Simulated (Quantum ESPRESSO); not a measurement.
# Pt(100) under a row of overlayers, part 9 of 11

Wanted: work-function changes of Pt(100) along a row of adsorbates.

Quantum ESPRESSO 7.5; plane-wave DFT, PBE, GBRV ultrasoft pseudopotentials.

So far. Step 14 (Ground state, Sn overlayer): Inside the slab this potential holds the local part of the pseudopotentials, which can be repulsive at the nuclei; only its value in the vacuum has a meaning of its own. Step 15 (Projected density of states, Sn overlayer): The atomic orbitals miss 0.1 % of the occupied states; for empty states the projections can miss much more.

## (16) Relaxation with pw.x, Pb overlayer

System of this step: Pt(100), 5 layers, one monolayer of Pb on hollow sites. The cell holds 6 atoms: 5 Pt and 1 Pb. Cell: a = 2.772 Å, b = 2.772 Å, c = 26.840 Å, α = 90.0°, β = 90.0°, γ = 90.0°. It derives from Pt. Vacuum lies along c.

File Pb.relax.in:

```
&control
  prefix = 'Pb.relax'
  outdir = './out'
  pseudo_dir = './pseudo'
  nstep = 40
  forc_conv_thr = 0.001
  calculation = 'relax'
/
&system
  ibrav = 0
  nat = 6
  ntyp = 2
  ecutwfc = 40
  ecutrho = 200
  occupations = 'smearing'
  smearing = 'mv'
  degauss = 0.02
/
&electrons
  conv_thr = 1e-07
  mixing_beta = 0.4
  electron_maxstep = 120
  mixing_mode = 'local-TF'
/
&ions
/
ATOMIC_SPECIES
  Pt  195.0840  pt_pbe_v1.4.uspp.F.UPF
  Pb  207.2000  pb_pbe_v1.uspp.F.UPF
CELL_PARAMETERS angstrom
  2.77185858225127 0.00000000000000 0.00000000000000
  0.00000000000000 2.77185858225127 0.00000000000000
  0.00000000000000 0.00000000000000 26.84000000000000
ATOMIC_POSITIONS crystal
  Pt  0.000000000000 0.000000000000 0.309239940387 0 0 0
  Pt  0.500000000000 0.500000000000 0.382265275708 0 0 0
  Pt  0.000000000000 0.000000000000 0.455290611028 0 0 0
  Pt  0.500000000000 0.500000000000 0.528315946349
  Pt  0.000000000000 0.000000000000 0.601341281669
  Pb  0.500000000000 0.500000000000 0.676881922098
K_POINTS automatic
  10 10 1 0 0 0
```

Command:

```bash
OMP_NUM_THREADS=1 mpirun -n 4 pw.x -nk 4 -in Pb.relax.in > Pb.relax.out
```

The program printed:

```text
[banner, memory and clock lines left out]
Program PWSCF v.7.5 starts
[...]
Message from routine setup:
[...]
number of electrons       =        94.00
     number of Kohn-Sham states=           56
     kinetic-energy cutoff     =      40.0000  Ry
     charge density cutoff     =     200.0000  Ry
[...]
number of k points=    21  Marzari-Vanderbilt smearing, width (Ry)=  0.0200
[...]
Dense  grid:    66601 G-vectors     FFT dimensions: (  24,  24, 240)
[...]
negative rho (up, down):  9.752E-01 0.000E+00
     Starting wfcs are   69 randomized atomic wfcs
[...]
negative rho (up, down):  9.983E-01 0.000E+00
[...]
estimated scf accuracy    <     562.22821877 Ry
[...]
negative rho (up, down):  1.004E+00 0.000E+00
[...]
estimated scf accuracy    <     201.81718801 Ry
[...]
negative rho (up, down):  1.014E+00 0.000E+00
[...]
estimated scf accuracy    <      22.62356518 Ry
[...]
negative rho (up, down):  1.029E+00 0.000E+00
[...]
estimated scf accuracy    <       8.79903593 Ry
[...]
negative rho (up, down):  1.010E+00 0.000E+00
[...]
estimated scf accuracy    <       0.98435075 Ry
[...]
negative rho (up, down):  9.756E-01 0.000E+00
[...]
estimated scf accuracy    <       0.41918418 Ry
[...]
negative rho (up, down):  9.463E-01 0.000E+00
[...]
estimated scf accuracy    <       2.73934463 Ry
[...]
negative rho (up, down):  9.313E-01 0.000E+00
[...]
estimated scf accuracy    <       0.45573181 Ry
[...]
negative rho (up, down):  9.197E-01 0.000E+00
[...]
estimated scf accuracy    <       0.23123993 Ry
[...]
negative rho (up, down):  9.156E-01 0.000E+00
[...]
estimated scf accuracy    <       0.15550596 Ry
[...]
negative rho (up, down):  9.205E-01 0.000E+00
[...]
estimated scf accuracy    <       0.15284303 Ry
[...]
negative rho (up, down):  9.318E-01 0.000E+00
[...]
estimated scf accuracy    <       0.10476617 Ry
[...]
negative rho (up, down):  9.428E-01 0.000E+00
[...]
estimated scf accuracy    <       0.14286032 Ry
[...]
negative rho (up, down):  9.426E-01 0.000E+00
[...]
estimated scf accuracy    <       0.01374383 Ry
[...]
negative rho (up, down):  9.441E-01 0.000E+00
[...]
estimated scf accuracy    <       0.00795458 Ry
[...]
negative rho (up, down):  9.421E-01 0.000E+00
[...]
estimated scf accuracy    <       0.00613669 Ry
[...]
negative rho (up, down):  9.328E-01 0.000E+00
[...]
estimated scf accuracy    <       0.00253756 Ry
[...]
negative rho (up, down):  9.219E-01 0.000E+00
[...]
estimated scf accuracy    <       0.00091693 Ry
[...]
negative rho (up, down):  9.182E-01 0.000E+00
[...]
estimated scf accuracy    <       0.00052929 Ry
[...]
negative rho (up, down):  9.161E-01 0.000E+00
[...]
estimated scf accuracy    <       0.00025283 Ry
[...]
negative rho (up, down):  9.151E-01 0.000E+00
[...]
estimated scf accuracy    <       0.00005143 Ry
[...]
negative rho (up, down):  9.151E-01 0.000E+00
[...]
estimated scf accuracy    <       0.00000596 Ry
[...]
negative rho (up, down):  9.151E-01 0.000E+00
[...]
estimated scf accuracy    <       0.00000494 Ry
[...]
negative rho (up, down):  9.151E-01 0.000E+00
[...]
estimated scf accuracy    <       0.00000049 Ry
[...]
negative rho (up, down):  9.152E-01 0.000E+00
[...]
the Fermi energy is     7.5578 ev
!    total energy              =   -1217.46713505 Ry
     estimated scf accuracy    <       0.00000010 Ry
     smearing contrib. (-TS)   =      -0.00164436 Ry
     internal energy E=F+TS    =   -1217.46549069 Ry
[...]
one-electron contribution =  -11167.55263576 Ry
     hartree contribution      =    5621.60415805 Ry
     xc contribution           =    -348.30850857 Ry
     ewald contribution        =    4676.79149559 Ry
     convergence has been achieved in  25 iterations
     negative rho (up, down):  9.152E-01 0.000E+00
[...]
Total force =     0.082790     Total SCF correction =     0.001146
[...]
negative rho (up, down):  9.162E-01 0.000E+00
[...]
negative rho (up, down):  9.164E-01 0.000E+00
[...]
estimated scf accuracy    <       0.11659112 Ry
[...]
negative rho (up, down):  9.164E-01 0.000E+00
[...]
estimated scf accuracy    <       0.00608435 Ry
[...]
negative rho (up, down):  9.162E-01 0.000E+00
[...]
estimated scf accuracy    <       0.00880959 Ry
[...]
negative rho (up, down):  9.160E-01 0.000E+00
[...]
estimated scf accuracy    <       0.00205516 Ry
[...]
negative rho (up, down):  9.159E-01 0.000E+00
[...]
estimated scf accuracy    <       0.00004667 Ry
[...]
negative rho (up, down):  9.159E-01 0.000E+00
[...]
estimated scf accuracy    <       0.00001737 Ry
[...]
negative rho (up, down):  9.161E-01 0.000E+00
[...]
estimated scf accuracy    <       0.00000925 Ry
[...]
negative rho (up, down):  9.162E-01 0.000E+00
[...]
estimated scf accuracy    <       0.00000302 Ry
[...]
negative rho (up, down):  9.162E-01 0.000E+00
[...]
estimated scf accuracy    <       0.00000140 Ry
[...]
negative rho (up, down):  9.162E-01 0.000E+00
[...]
estimated scf accuracy    <       0.00000075 Ry
[...]
negative rho (up, down):  9.164E-01 0.000E+00
[...]
estimated scf accuracy    <       0.00000053 Ry
[...]
negative rho (up, down):  9.164E-01 0.000E+00
[...]
the Fermi energy is     7.5828 ev
!    total energy              =   -1217.47302348 Ry
     estimated scf accuracy    <       0.00000007 Ry
     smearing contrib. (-TS)   =      -0.00150242 Ry
     internal energy E=F+TS    =   -1217.47152105 Ry
[...]
one-electron contribution =  -11143.77693240 Ry
     hartree contribution      =    5609.80338875 Ry
     xc contribution           =    -348.28431635 Ry
     ewald contribution        =    4664.78633895 Ry
     convergence has been achieved in  12 iterations
     negative rho (up, down):  9.164E-01 0.000E+00
[...]
Total force =     0.060982     Total SCF correction =     0.000609
[...]
negative rho (up, down):  9.168E-01 0.000E+00
[...]
negative rho (up, down):  9.171E-01 0.000E+00
[...]
estimated scf accuracy    <       0.13820892 Ry
[...]
negative rho (up, down):  9.171E-01 0.000E+00
[...]
estimated scf accuracy    <       0.00750514 Ry
[...]
negative rho (up, down):  9.171E-01 0.000E+00
[...]
estimated scf accuracy    <       0.00858204 Ry
[...]
negative rho (up, down):  9.169E-01 0.000E+00
[...]
estimated scf accuracy    <       0.00214518 Ry
[...]
negative rho (up, down):  9.168E-01 0.000E+00
[...]
estimated scf accuracy    <       0.00003702 Ry
[...]
negative rho (up, down):  9.168E-01 0.000E+00
[...]
estimated scf accuracy    <       0.00001446 Ry
[...]
negative rho (up, down):  9.170E-01 0.000E+00
[...]
estimated scf accuracy    <       0.00000738 Ry
[...]
negative rho (up, down):  9.171E-01 0.000E+00
[...]
estimated scf accuracy    <       0.00000251 Ry
[...]
negative rho (up, down):  9.171E-01 0.000E+00
[...]
estimated scf accuracy    <       0.00000096 Ry
[...]
negative rho (up, down):  9.171E-01 0.000E+00
[...]
estimated scf accuracy    <       0.00000053 Ry
[...]
negative rho (up, down):  9.172E-01 0.000E+00
[...]
estimated scf accuracy    <       0.00000043 Ry
[...]
negative rho (up, down):  9.173E-01 0.000E+00
[...]
estimated scf accuracy    <       0.00000008 Ry
[...]
negative rho (up, down):  9.172E-01 0.000E+00
[...]
the Fermi energy is     7.6055 ev
!    total energy              =   -1217.47750906 Ry
     estimated scf accuracy    <       0.00000002 Ry
     smearing contrib. (-TS)   =      -0.00138398 Ry
     internal energy E=F+TS    =   -1217.47612508 Ry
[...]
one-electron contribution =  -11112.93618653 Ry
     hartree contribution      =    5594.45810064 Ry
     xc contribution           =    -348.26038110 Ry
     ewald contribution        =    4649.26234191 Ry
     convergence has been achieved in  13 iterations
     negative rho (up, down):  9.172E-01 0.000E+00
[...]
Total force =     0.043281     Total SCF correction =     0.000446
[...]
negative rho (up, down):  9.177E-01 0.000E+00
[...]
negative rho (up, down):  9.181E-01 0.000E+00
[...]
estimated scf accuracy    <       0.20159622 Ry
[...]
negative rho (up, down):  9.180E-01 0.000E+00
[...]
estimated scf accuracy    <       0.01237306 Ry
[...]
negative rho (up, down):  9.180E-01 0.000E+00
[...]
estimated scf accuracy    <       0.01159768 Ry
[...]
negative rho (up, down):  9.179E-01 0.000E+00
[...]
estimated scf accuracy    <       0.00288492 Ry
[...]
negative rho (up, down):  9.178E-01 0.000E+00
[...]
estimated scf accuracy    <       0.00004340 Ry
[...]
negative rho (up, down):  9.178E-01 0.000E+00
[...]
estimated scf accuracy    <       0.00001749 Ry
[...]
negative rho (up, down):  9.179E-01 0.000E+00
[...]
estimated scf accuracy    <       0.00000943 Ry
[...]
negative rho (up, down):  9.180E-01 0.000E+00
[...]
estimated scf accuracy    <       0.00000317 Ry
[...]
negative rho (up, down):  9.180E-01 0.000E+00
[...]
estimated scf accuracy    <       0.00000119 Ry
[...]
negative rho (up, down):  9.181E-01 0.000E+00
[...]
estimated scf accuracy    <       0.00000063 Ry
[...]
negative rho (up, down):  9.182E-01 0.000E+00
[...]
estimated scf accuracy    <       0.00000053 Ry
[...]
negative rho (up, down):  9.182E-01 0.000E+00
[...]
estimated scf accuracy    <       0.00000009 Ry
[...]
negative rho (up, down):  9.182E-01 0.000E+00
[...]
the Fermi energy is     7.6301 ev
!    total energy              =   -1217.48165188 Ry
     estimated scf accuracy    <       0.00000002 Ry
     smearing contrib. (-TS)   =      -0.00125151 Ry
     internal energy E=F+TS    =   -1217.48040037 Ry
[...]
one-electron contribution =  -11060.31349187 Ry
     hartree contribution      =    5568.24423908 Ry
     xc contribution           =    -348.22811907 Ry
     ewald contribution        =    4622.81697149 Ry
     convergence has been achieved in  13 iterations
     negative rho (up, down):  9.182E-01 0.000E+00
[...]
Total force =     0.026350     Total SCF correction =     0.000582
[...]
negative rho (up, down):  9.162E-01 0.000E+00
[...]
negative rho (up, down):  9.167E-01 0.000E+00
[...]
estimated scf accuracy    <       0.13481658 Ry
[...]
negative rho (up, down):  9.167E-01 0.000E+00
[...]
estimated scf accuracy    <       0.01078723 Ry
[...]
negative rho (up, down):  9.168E-01 0.000E+00
[...]
estimated scf accuracy    <       0.00591157 Ry
[...]
negative rho (up, down):  9.168E-01 0.000E+00
[...]
estimated scf accuracy    <       0.00154077 Ry
[...]
negative rho (up, down):  9.168E-01 0.000E+00
[...]
estimated scf accuracy    <       0.00002407 Ry
[...]
negative rho (up, down):  9.168E-01 0.000E+00
[...]
estimated scf accuracy    <       0.00000908 Ry
[...]
negative rho (up, down):  9.169E-01 0.000E+00
[...]
estimated scf accuracy    <       0.00000510 Ry
[...]
negative rho (up, down):  9.169E-01 0.000E+00
[...]
estimated scf accuracy    <       0.00000193 Ry
[...]
negative rho (up, down):  9.170E-01 0.000E+00
[...]
estimated scf accuracy    <       0.00000064 Ry
[...]
negative rho (up, down):  9.170E-01 0.000E+00
[...]
estimated scf accuracy    <       0.00000038 Ry
[...]
negative rho (up, down):  9.170E-01 0.000E+00
[...]
estimated scf accuracy    <       0.00000028 Ry
[...]
negative rho (up, down):  9.171E-01 0.000E+00
[...]
estimated scf accuracy    <       0.00000011 Ry
[...]
negative rho (up, down):  9.171E-01 0.000E+00
[...]
negative rho (up, down):  9.208E-01 0.000E+00
[...]
negative rho (up, down):  9.195E-01 0.000E+00
[...]
estimated scf accuracy    <       1.58844815 Ry
[...]
negative rho (up, down):  9.202E-01 0.000E+00
[...]
estimated scf accuracy    <       0.16837139 Ry
[...]
negative rho (up, down):  9.215E-01 0.000E+00
[...]
estimated scf accuracy    <       0.10452867 Ry
[...]
negative rho (up, down):  9.224E-01 0.000E+00
[...]
estimated scf accuracy    <       0.00796847 Ry
[...]
negative rho (up, down):  9.230E-01 0.000E+00
[...]
estimated scf accuracy    <       0.00162564 Ry
[...]
negative rho (up, down):  9.228E-01 0.000E+00
[...]
estimated scf accuracy    <       0.00017184 Ry
[...]
negative rho (up, down):  9.222E-01 0.000E+00
[...]
estimated scf accuracy    <       0.00012141 Ry
[...]
negative rho (up, down):  9.218E-01 0.000E+00
[...]
estimated scf accuracy    <       0.00008826 Ry
[...]
negative rho (up, down):  9.217E-01 0.000E+00
[...]
estimated scf accuracy    <       0.00002600 Ry
[...]
negative rho (up, down):  9.217E-01 0.000E+00
[...]
estimated scf accuracy    <       0.00000706 Ry
[...]
negative rho (up, down):  9.216E-01 0.000E+00
[...]
estimated scf accuracy    <       0.00000194 Ry
[...]
negative rho (up, down):  9.212E-01 0.000E+00
[...]
estimated scf accuracy    <       0.00000187 Ry
[...]
negative rho (up, down):  9.212E-01 0.000E+00
[...]
estimated scf accuracy    <       0.00000013 Ry
[...]
negative rho (up, down):  9.212E-01 0.000E+00
[...]
estimated scf accuracy    <       0.00000007 Ry
[...]
negative rho (up, down):  9.212E-01 0.000E+00
[...]
the Fermi energy is     7.6643 ev
!    total energy              =   -1217.48919919 Ry
     estimated scf accuracy    <          4.1E-09 Ry
     smearing contrib. (-TS)   =      -0.00084285 Ry
     internal energy E=F+TS    =   -1217.48835634 Ry
[...]
one-electron contribution =  -10590.85644891 Ry
     hartree contribution      =    5333.84844444 Ry
     xc contribution           =    -348.06394639 Ry
     ewald contribution        =    4387.58359453 Ry
     convergence has been achieved in  15 iterations
     negative rho (up, down):  9.212E-01 0.000E+00
[...]
Total force =     0.016551     Total SCF correction =     0.000183
[...]
```

Run time: 14 min. Hardware: 4 MPI ranks of Arm Neoverse V1, shared host; peak memory 0.69 GiB.

The steps of the relaxation:

```csv
step,energy less that of the first step (eV),largest force (eV/Å)
1,0.0000,1.8790
2,-0.0801,1.4463
3,-0.1411,1.0715
4,-0.1975,0.6492
5,-0.2309,0.4071
6,-0.2422,0.4592
7,-0.2560,0.4708
8,-0.2768,0.4374
9,-0.3002,0.3153
10,-0.3108,0.1910
11,-0.3163,0.0582
12,-0.3169,0.0269
13,-0.3169,0.0171
```

The atoms that moved most (Å):

```csv
atom,dx,dy,dz,length
Pb6,0.000,0.000,0.483,0.483
Pt5,0.000,0.000,0.159,0.159
Pt4,0.000,0.000,0.067,0.067
```

The relaxation lowers the energy by 53 meV an atom. On the free atoms the largest force ends at 0.017 eV/Å.

This step gave:

```
free energy  : -16564.8011 eV
Fermi energy : 7.643 eV
```

(Part 9 of 11 ends here.)

[Logs are printed without paths, hosts, clocks, repeated set-up lines and the standing remarks that a program may print on its own settings, such as how far it seeks lower states.]

[Hosts, paths, dates, database ids (printed as entryN), source tags and the programs' standing remarks are cut or masked in the printed files.]

[Maps of the electrostatic potential energy from the unnamed code leave out the sawtooth potential of an applied field or a dipole correction, so their vacuum need not be flat; planar profiles and work functions include it.]
